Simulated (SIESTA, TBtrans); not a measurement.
# Green-function transport: 21 atomic layers of GaSb(001), Sb-terminated, between Mo(100) leads (relaxed at zero bias, lead layers held)

Which level of theory is enough for the transmission of 21 atomic layers of GaSb(001), Sb-terminated, between Mo(100) leads (relaxed at zero bias, lead layers held)? The current runs along the third cell vector; the first and last atoms are layers of the leads.

Method: PBE, numerical atomic orbitals (DZP), PseudoDojo norm-conserving files converted to PSML; other levels are named step by step, in the first sound run; inputs show where later runs differ, in SIESTA 5.4.2 and TBtrans 5.4.2.

## (1) The structure

The cell holds 47 atoms: 26 Mo, 11 Sb and 10 Ga. Cell: a = 4.469 Å, b = 4.469 Å, c = 53.644 Å, α = 90.0°, β = 90.0°, γ = 90.0°. Regions: left electrode layer, 8 atoms (8 Mo); scattering region, 31 atoms (10 Mo, 11 Sb and 10 Ga); right electrode layer, 8 atoms (8 Mo). The structure's axis is c.

## (2) Relaxing the channel

The cell was put together by a script, and a conductance hangs on how the channel binds, so the channel relaxes first, in a cell of fixed length. The input lists the atoms that are held; the electrode layers are among them, since they must match the electrode run.

RELAX.fdf

```
SystemLabel RELAX
NumberOfAtoms 47
NumberOfSpecies 3
%block ChemicalSpeciesLabel
  1 42 Mo
  2 51 Sb
  3 31 Ga
%endblock ChemicalSpeciesLabel
LatticeConstant 1.0 Ang
%block LatticeVectors
  4.468915 0.000000 0.000000
  0.000000 4.468915 0.000000
  0.000000 0.000000 53.643510
%endblock LatticeVectors
AtomicCoordinatesFormat Ang
%block AtomicCoordinatesAndAtomicSpecies
  0.000000 0.000000 0.790000 1
  2.234457 2.234457 0.790000 1
  2.234457 0.000000 2.370000 1
  0.000000 2.234457 2.370000 1
  0.000000 0.000000 3.950000 1
  2.234457 2.234457 3.950000 1
  2.234457 0.000000 5.530000 1
  0.000000 2.234457 5.530000 1
  0.000000 0.000000 7.110000 1
  2.234457 2.234457 7.110000 1
  2.234457 0.000000 8.690000 1
  0.000000 2.234457 8.690000 1
  0.000000 0.000000 10.706755 2
  2.234457 0.000000 12.239255 3
  2.234457 2.234457 13.771755 2
  0.000000 2.234457 15.304255 3
  0.000000 0.000000 16.836755 2
  2.234457 0.000000 18.369255 3
  2.234457 2.234457 19.901755 2
  0.000000 2.234457 21.434255 3
  0.000000 0.000000 22.966755 2
  2.234457 0.000000 24.499255 3
  2.234457 2.234457 26.031755 2
  0.000000 2.234457 27.564255 3
  0.000000 0.000000 29.096755 2
  2.234457 0.000000 30.629255 3
  2.234457 2.234457 32.161755 2
  0.000000 2.234457 33.694255 3
  0.000000 0.000000 35.226755 2
  2.234457 0.000000 36.759255 3
  2.234457 2.234457 38.291755 2
  0.000000 2.234457 39.824255 3
  0.000000 0.000000 41.356755 2
  2.234457 0.000000 43.373510 1
  0.000000 2.234457 43.373510 1
  0.000000 0.000000 44.953510 1
  2.234457 2.234457 44.953510 1
  2.234457 0.000000 46.533510 1
  0.000000 2.234457 46.533510 1
  0.000000 0.000000 48.113510 1
  2.234457 2.234457 48.113510 1
  2.234457 0.000000 49.693510 1
  0.000000 2.234457 49.693510 1
  0.000000 0.000000 51.273510 1
  2.234457 2.234457 51.273510 1
  2.234457 0.000000 52.853510 1
  0.000000 2.234457 52.853510 1
%endblock AtomicCoordinatesAndAtomicSpecies
XC.Functional GGA
XC.Authors PBE
PAO.BasisSize DZP
PAO.EnergyShift 0.01 Ry
PAO.SplitNorm 0.15
Mesh.Cutoff 200 Ry
ElectronicTemperature 1200 K
Spin non-polarized
MaxSCFIterations 100
SCF.MustConverge false
SCF.DM.Tolerance 0.001
SCF.H.Tolerance 0.01 eV
SCF.Mixer.Method Pulay
SCF.Mixer.Weight 0.1
SCF.Mixer.History 8
WriteMullikenPop 1
%block kgrid.MonkhorstPack
  3 0 0 0.0
  0 3 0 0.0
  0 0 1 0.0
%endblock kgrid.MonkhorstPack
MD.TypeOfRun Broyden
MD.Steps 14
MD.MaxForceTol 0.1 eV/Ang
MD.MaxDispl 0.15 Ang
Geometry.Must.Converge false
WriteForces true
WriteMDXmol true
%block Geometry.Constraints
  atom [1 -- 8]
  atom [40 -- 47]
%endblock Geometry.Constraints
```

The run is started by

```sh
> OMP_NUM_THREADS=1 mpirun -n 4 siesta RELAX.fdf > relax.out
```

The program printed:

```text
[set-up: chosen lines alone; mixer, timer, moment and ruler lines and repeats of a warning are left out throughout]
                           *  WELCOME TO SIESTA  *
reinit: Reading from file RELAX.fdf
reinit: System Label: RELAX
Semicore shell(s) with  8 electrons included in the valence for Mo
Semicore shell(s) with 10 electrons included in the valence for Sb
Semicore shell(s) with 10 electrons included in the valence for Ga
%block PAO.Basis                 # Define Basis set
# WARNING: This information might be incomplete!
Mo                    5                    # Species label, number of l-shells
 n=4   0   1                         # n, l, Nzeta
   2.931
   1.000
 n=5   0   2                         # n, l, Nzeta
   7.780      5.825
   1.000      1.000
 n=4   1   1                         # n, l, Nzeta
   3.346
   1.000
 n=5   1   1                         # n, l, Nzeta
   7.780
   1.000
 n=4   2   2                         # n, l, Nzeta
   5.681      3.889
   1.000      1.000
Sb                    4                    # Species label, number of l-shells
 n=5   0   2                         # n, l, Nzeta
   5.307      3.824
   1.000      1.000
 n=5   1   2                         # n, l, Nzeta
   6.817      4.987
   1.000      1.000
 n=4   2   1                         # n, l, Nzeta
   3.101
   1.000
 n=5   2   1                         # n, l, Nzeta
   6.817
   1.000
Ga                    4                    # Species label, number of l-shells
 n=4   0   2                         # n, l, Nzeta
   5.761      4.135
   1.000      1.000
 n=4   1   2                         # n, l, Nzeta
   7.969      5.866
   1.000      1.000
 n=3   2   1                         # n, l, Nzeta
   3.094
   1.000
 n=4   2   1                         # n, l, Nzeta
   7.969
   1.000
%endblock PAO.Basis
siesta: System type = bulk
initatomlists: Number of atoms, orbitals, and projectors:     47   872   846
redata: Spin configuration                          = none
redata: Mesh Cutoff                                 =   200.0000 Ry
redata: Max. number of SCF Iter                     =      100
Total number of electrons:   659.000000
siesta: k-grid: Number of k-points = 5
  [ 1 -- 8 ]
  [ 40 -- 47 ]
                        Begin Broyden opt. move =      0
Attempting to read DM from file... Failed...
InitMesh: MESH = 40 x 40 x 480 = 768000
InitMesh: Mesh cutoff (required, used) =   200.000   221.284 Ry
[...]
iscf     Eharris(eV)        E_KS(eV)     FreeEng(eV)     dDmax    Ef(eV) dHmax(eV)
   scf:    1   -95839.155352   -97114.382305   -97115.399366  0.963199 -2.416810172.520111
   scf:    2  1466251.993558   413248.234922   413247.712009  3.112516 -7.719566**********
   scf:    3   -84053.555441   -97554.816845   -97555.569013  3.191400 -2.939123 86.938292
   scf:    4   -97713.933976   -97665.232905   -97665.968700  0.136813 -2.870978 33.111871
   scf:    5   -97666.729368   -97671.319860   -97671.957576  0.064947 -2.942510 39.354747
   scf:    6   -97676.175731   -97680.791700   -97681.477461  0.109466 -2.993222 32.550825
   scf:    7   -97690.382094   -97690.597222   -97691.300357  0.064457 -3.015063 18.196370
   scf:    8   -97708.546549   -97700.722802   -97701.448530  0.092522 -3.173104 10.914694
   scf:    9   -97704.383738   -97707.200389   -97708.097172  0.177805 -3.522075 12.207876
   scf:   10   -97707.489568   -97709.532254   -97710.411150  0.047742 -3.573281  3.410658
   scf:   11   -97709.833823   -97709.885549   -97710.749380  0.021463 -3.534834  2.771904
   scf:   12   -97709.415193   -97710.009917   -97710.914010  0.033162 -3.593366  4.056416
[... 120 or more further cycles, with the geometry moves between them ...]
   scf:    7   -97709.877511   -97709.366628   -97710.229522  0.008222 -3.518612  9.093441
   scf:    8   -97710.696716   -97710.108067   -97710.975216  0.004096 -3.533145  6.788001
   scf:    9   -97711.102001   -97710.667753   -97711.536108  0.003012 -3.552443  4.346180
   scf:   10   -97711.178066   -97710.983486   -97711.852872  0.004056 -3.572076  1.951225
   scf:   11   -97711.065796   -97711.059681   -97711.930346  0.003160 -3.586921  0.141704
   scf:   12   -97711.060337   -97711.060229   -97711.930792  0.000501 -3.587318  0.065358
   scf:   13   -97711.060928   -97711.060627   -97711.930999  0.000568 -3.586540  0.065012
   scf:   14   -97711.060659   -97711.060709   -97711.931075  0.000631 -3.585886  0.081296
   scf:   15   -97711.060950   -97711.060883   -97711.931166  0.000369 -3.585723  0.035160
   scf:   16   -97711.060786   -97711.060876   -97711.931200  0.000141 -3.585675  0.021892
   scf:   17   -97711.060966   -97711.060936   -97711.931223  0.000126 -3.585696  0.013243
   scf:   18   -97711.060915   -97711.060928   -97711.931230  0.000097 -3.585634  0.008687
SCF Convergence by DM+H criterion
max |DM_out - DM_in|         :     0.0000972037
max |H_out - H_in|      (eV) :     0.0086867679
SCF cycle converged after 18 iterations
[...]
siesta: E_KS(eV) =           -97711.0609
[...]
Max    0.089116    constrained
[...]
outcoor: Relaxed atomic coordinates (Ang):
[...]
siesta: Final energy (eV):
siesta:  Band Struct. =  -16552.640474
siesta:       Kinetic =   48623.195984
siesta:       Hartree =  261068.952726
siesta:         Edftu =       0.000000
siesta:       Eso     =       0.000000
siesta:    Ext. field =       0.000000
siesta:         Exch. =  -18530.273479
siesta:         Corr. =   -1245.800811
siesta:     Bulk bias =       0.000000
siesta:   Exch.-corr. =  -19776.074291
siesta:  Ion-electron = -571947.663957
siesta:       Ion-ion =  184320.528610
siesta:       Ekinion =       0.000000
siesta: D3 dispersion =       0.000000
siesta:         Total =  -97711.060928
siesta:         Fermi =      -3.585634
[...]
WARNING: BASIS_ENTHALPY and BASIS_HARRIS_ENTHALPY files are deprecated. They will be removed in future releases.
[...]
Job completed
Job completed
```

Wall time 28 min (4 MPI ranks of Intel Xeon Platinum 8259CL at 2.50GHz (Skylake/Cascade Lake), shared host); peak memory 1.5 GiB.

The steps of the relaxation:

```
step  energy less that of the first step (eV)
   1                                   0.0000
   2                                  -0.1717
   3                                  -0.5832
   4                                  -0.6221
   5                                  -0.6673
   6                                  -0.6733
   7                                  -0.7267
   8                                  -0.7335
```

The atoms that moved most (Å):

```
atom     dx     dy      dz  length
Sb33  0.000  0.000   0.336   0.336
Sb13  0.000  0.000  -0.333   0.333
Mo34  0.000  0.000   0.107   0.107
Mo12  0.000  0.000  -0.096   0.096
Mo35  0.000  0.000   0.088   0.088
Mo11  0.000  0.000  -0.077   0.077
Mo39  0.000  0.000   0.037   0.037
Ga32  0.000  0.000   0.035   0.035
```

Numbers from this step:

```yaml
free_energy: -97711.9312 eV
fermi_energy: -3.586 eV
orbitals: 872
largest_force_component_on_a_free_atom: 0.08912 eV/Å
geometry_steps: 9
```

The path lists 8 of the run's 9 geometries; the energy of the last one is missing from the table. From the first geometry to the last the energy changes by -0.742 eV.

## (3) Bulk run of the lead

This step: PBE, numerical atomic orbitals (DZP), PseudoDojo norm-conserving files converted to PSML; periodic bulk run (SIESTA 5.4.2).

System of this step: principal layer of the lead. The cell holds 8 atoms: 8 Mo. Cell: a = 4.469 Å, b = 4.469 Å, c = 6.320 Å, α = 90.0°, β = 90.0°, γ = 90.0°. The structure's axis is c.

First the electrode alone: a periodic run of one principal layer, saved for the self-energies. Its Fermi level is the reference for all that follows.

ELEC.fdf

```
SystemLabel ELEC
NumberOfAtoms 8
NumberOfSpecies 3
%block ChemicalSpeciesLabel
  1 42 Mo
  2 51 Sb
  3 31 Ga
%endblock ChemicalSpeciesLabel
LatticeConstant 1.0 Ang
%block LatticeVectors
  4.468915 0.000000 0.000000
  0.000000 4.468915 0.000000
  0.000000 0.000000 6.320000
%endblock LatticeVectors
AtomicCoordinatesFormat Ang
%block AtomicCoordinatesAndAtomicSpecies
  0.000000 0.000000 0.790000 1
  2.234457 2.234457 0.790000 1
  2.234457 0.000000 2.370000 1
  0.000000 2.234457 2.370000 1
  0.000000 0.000000 3.950000 1
  2.234457 2.234457 3.950000 1
  2.234457 0.000000 5.530000 1
  0.000000 2.234457 5.530000 1
%endblock AtomicCoordinatesAndAtomicSpecies
XC.Functional GGA
XC.Authors PBE
PAO.BasisSize DZP
PAO.EnergyShift 0.01 Ry
PAO.SplitNorm 0.15
Mesh.Cutoff 300 Ry
ElectronicTemperature 300 K
Spin non-polarized
MaxSCFIterations 200
SCF.MustConverge true
SCF.DM.Tolerance 0.0001
SCF.H.Tolerance 0.001 eV
SCF.Mixer.Method Pulay
SCF.Mixer.Weight 0.05
SCF.Mixer.History 10
WriteMullikenPop 1
%block kgrid.MonkhorstPack
  6 0 0 0.0
  0 6 0 0.0
  0 0 16 0.0
%endblock kgrid.MonkhorstPack
Diag.ParallelOverK true
TS.HS.Save true
TS.DE.Save true
```

The run is started by

```sh
> OMP_NUM_THREADS=1 mpirun -n 4 siesta ELEC.fdf > periodic.lead.out
```

The program printed:

```text
[set-up: chosen lines alone; mixer, timer, moment and ruler lines and repeats of a warning are left out throughout]
                           *  WELCOME TO SIESTA  *
reinit: Reading from file ELEC.fdf
reinit: System Label: ELEC
Semicore shell(s) with  8 electrons included in the valence for Mo
Semicore shell(s) with 10 electrons included in the valence for Sb
Semicore shell(s) with 10 electrons included in the valence for Ga
%block PAO.Basis                 # Define Basis set
# WARNING: This information might be incomplete!
Mo                    5                    # Species label, number of l-shells
 n=4   0   1                         # n, l, Nzeta
   2.931
   1.000
 n=5   0   2                         # n, l, Nzeta
   7.780      5.825
   1.000      1.000
 n=4   1   1                         # n, l, Nzeta
   3.346
   1.000
 n=5   1   1                         # n, l, Nzeta
   7.780
   1.000
 n=4   2   2                         # n, l, Nzeta
   5.681      3.889
   1.000      1.000
Sb                    4                    # Species label, number of l-shells
 n=5   0   2                         # n, l, Nzeta
   5.307      3.824
   1.000      1.000
 n=5   1   2                         # n, l, Nzeta
   6.817      4.987
   1.000      1.000
 n=4   2   1                         # n, l, Nzeta
   3.101
   1.000
 n=5   2   1                         # n, l, Nzeta
   6.817
   1.000
Ga                    4                    # Species label, number of l-shells
 n=4   0   2                         # n, l, Nzeta
   5.761      4.135
   1.000      1.000
 n=4   1   2                         # n, l, Nzeta
   7.969      5.866
   1.000      1.000
 n=3   2   1                         # n, l, Nzeta
   3.094
   1.000
 n=4   2   1                         # n, l, Nzeta
   7.969
   1.000
%endblock PAO.Basis
siesta: System type = bulk
initatomlists: Number of atoms, orbitals, and projectors:      8   152   144
redata: Spin configuration                          = none
redata: Mesh Cutoff                                 =   300.0000 Ry
redata: Max. number of SCF Iter                     =      200
Total number of electrons:   112.000000
siesta: k-grid: Number of k-points = 312
Attempting to read DM from file... Failed...
InitMesh: MESH = 48 x 48 x 72 = 165888
InitMesh: Mesh cutoff (required, used) =   300.000   318.846 Ry
[...]
iscf     Eharris(eV)        E_KS(eV)     FreeEng(eV)     dDmax    Ef(eV) dHmax(eV)
   scf:    1   -15228.026393   -15282.080020   -15282.086069  0.473146 -1.941998  6.671241
   scf:    2   -15285.446603   -15283.779786   -15283.787186  0.041579 -2.069887  6.099442
   scf:    3   -15297.134640   -15292.533701   -15292.544712  0.371680 -3.377809  0.167185
   scf:    4   -15292.480397   -15292.524088   -15292.534601  0.028680 -3.270029  0.376602
   scf:    5   -15292.563736   -15292.546920   -15292.557837  0.012454 -3.362046  0.092857
   scf:    6   -15292.549168   -15292.548451   -15292.559475  0.004490 -3.390117  0.005574
   scf:    7   -15292.548478   -15292.548469   -15292.559480  0.000588 -3.388212  0.004342
   scf:    8   -15292.548470   -15292.548470   -15292.559481  0.000040 -3.388454  0.003501
   scf:    9   -15292.548470   -15292.548470   -15292.559482  0.000014 -3.388521  0.003238
mix: Pulay -- inversion failed, > SVD [rank/size] 3 / 8
   scf:   10   -15292.548465   -15292.548468   -15292.559484  0.000174 -3.389556  0.000513
   scf:   11   -15292.548468   -15292.548468   -15292.559484  0.000011 -3.389479  0.000284
SCF Convergence by DM+H criterion
max |DM_out - DM_in|         :     0.0000109131
max |H_out - H_in|      (eV) :     0.0002835750
SCF cycle converged after 11 iterations
[...]
siesta: E_KS(eV) =           -15292.5485
[...]
Max    0.000007    constrained
[...]
siesta: Final energy (eV):
siesta:  Band Struct. =   -3197.837392
siesta:       Kinetic =    4821.119724
siesta:       Hartree =    1931.747084
siesta:         Edftu =       0.000000
siesta:       Eso     =       0.000000
siesta:    Ext. field =       0.000000
siesta:         Exch. =   -2067.482585
siesta:         Corr. =    -172.708916
siesta:     Bulk bias =       0.000000
siesta:   Exch.-corr. =   -2240.191501
siesta:  Ion-electron =   -9558.795285
siesta:       Ion-ion =  -10246.428490
siesta:       Ekinion =       0.000000
siesta: D3 dispersion =       0.000000
siesta:         Total =  -15292.548468
siesta:         Fermi =      -3.389479
[...]
WARNING: BASIS_ENTHALPY and BASIS_HARRIS_ENTHALPY files are deprecated. They will be removed in future releases.
[...]
Mulliken Atomic Populations:
Atom #   charge [q] valence [e]  Species
     1     0.000001   13.999999  Mo
     2    -0.000001   14.000001  Mo
     3     0.000000   14.000000  Mo
     4     0.000000   14.000000  Mo
     5     0.000001   13.999999  Mo
     6    -0.000001   14.000001  Mo
     7     0.000000   14.000000  Mo
     8     0.000000   14.000000  Mo
--------------------
 Total     0.000000
[...]
Job completed
Job completed
```

Elapsed: 66 s, on 4 MPI ranks; peak memory 0.96 GiB.

Numbers from this step:

```yaml
free_energy: -15292.5595 eV
fermi_energy: -3.389 eV
orbitals: 152
largest_coupling_past_the_next_principal_layer: 4.31e-7 eV
```

SIESTA lists orbital radii in bohr. The longest on the lead's atoms, 7.78 bohr, is 4.12 Å, so two such orbitals overlap up to 8.23 Å; the nearest atoms of layers two apart are 8.21 Å apart. The projectors of the pseudopotentials let the Hamiltonian reach a little farther than the overlap.

A principal layer may touch only the next one. The stored Hamiltonian's elements past the next layer are 4.3e-7 eV at most, small enough to leave out.

(Continued in part 2 of 3.)

[Logs are printed without paths, hosts, clocks, repeated set-up lines and the standing remarks that a program may print on its own settings, such as how far it seeks lower states.]

[Hosts, paths, dates, database ids (printed as entryN), source tags and the programs' standing remarks are cut or masked in the printed files.]

[The hand estimate by Mott's formula is printed only where it lies within 25 % of the full integral.]
